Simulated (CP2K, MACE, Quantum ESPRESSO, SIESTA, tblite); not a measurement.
# Counterpoise by hand: h-BN on Ru(0001) (46 atoms), CP2K double zeta, PBE+D3(BJ)

The cell holds 46 atoms (28 Ru, 9 B and 9 N). Recipe: 1 layer(s) of h-BN at its own lattice constant on a slab of Ru(0001) strained in the plane by up to 4.9 % to a common cell of 49 Å^2; gaps of 2.2 Å as starting values, 15 Å of vacuum, lowest layers held; not relaxed, displaced by a Gaussian of 0.01 Å. Lattice constants are starting values near those of PBE.

Calculated with CP2K 2026.2: PBE+D3(BJ); DZVP-UZH, GTH-PBE potentials, 600 Ry; k-points Γ. All runs use one cell and frozen positions; the face is 49.18 Å².

```
                                              run  free energy (eV)
                                       whole cell        -74919.834
                                 lower part alone        -71764.316
                                 upper part alone         -3154.034
lower part, with the upper part's basis functions        -71764.370
upper part, with the lower part's basis functions         -3154.116
```

**Question.** Find the interaction energy per area with and without counterpoise, and the basis set superposition error of each part.

Worked:

Uncorrected: -74919.834 − (-71764.316) − (-3154.034) = -1.484 eV, or -30.2 meV/Å².

The added functions change the lower part by -71764.370 − (-71764.316) = -0.054 eV and the upper part by -3154.116 − (-3154.034) = -0.082 eV, both downwards, as a larger basis should.

Counterpoise: -74919.834 − (-71764.370) − (-3154.116) = -1.348 eV, or -27.4 meV/Å².

A plane-wave run of the same three cells (Quantum ESPRESSO, PBE+D3(BJ); plane waves, SSSP efficiency, 60/480 Ry; k-points Γ), whose basis doesn't follow the atoms, gives -1.753 eV, or -35.6 meV/Å². The uncorrected value lies 5.5 meV/Å² from it and the corrected one 8.2, on the same side.

Limits: the two programs also differ in potentials, and the geometry isn't a DFT minimum.

Measured cost of this study's runs, whether or not they are used above, on shared hosts:

| program | run | level | formula | atoms | k-mesh | basis | hardware | runs | wall time |
| --- | --- | --- | --- | --- | --- | --- | --- | --- | --- |
| Quantum ESPRESSO's pw.x | SCF | PBE+D3(BJ) | B9Ru28N9; Ru; BN | 18 to 46 | 1×1×1 | – | 4 MPI ranks of Arm Neoverse V2 | 7 | 59 s to 3.7 min each |

[Logs are printed without paths, hosts, clocks, repeated set-up lines and the standing remarks that a program may print on its own settings, such as how far it seeks lower states.]

[Hosts, paths, dates, database ids (printed as entryN), source tags and the programs' standing remarks are cut or masked in the printed files.]

[This study's Quantum ESPRESSO runs used version 7.5.]
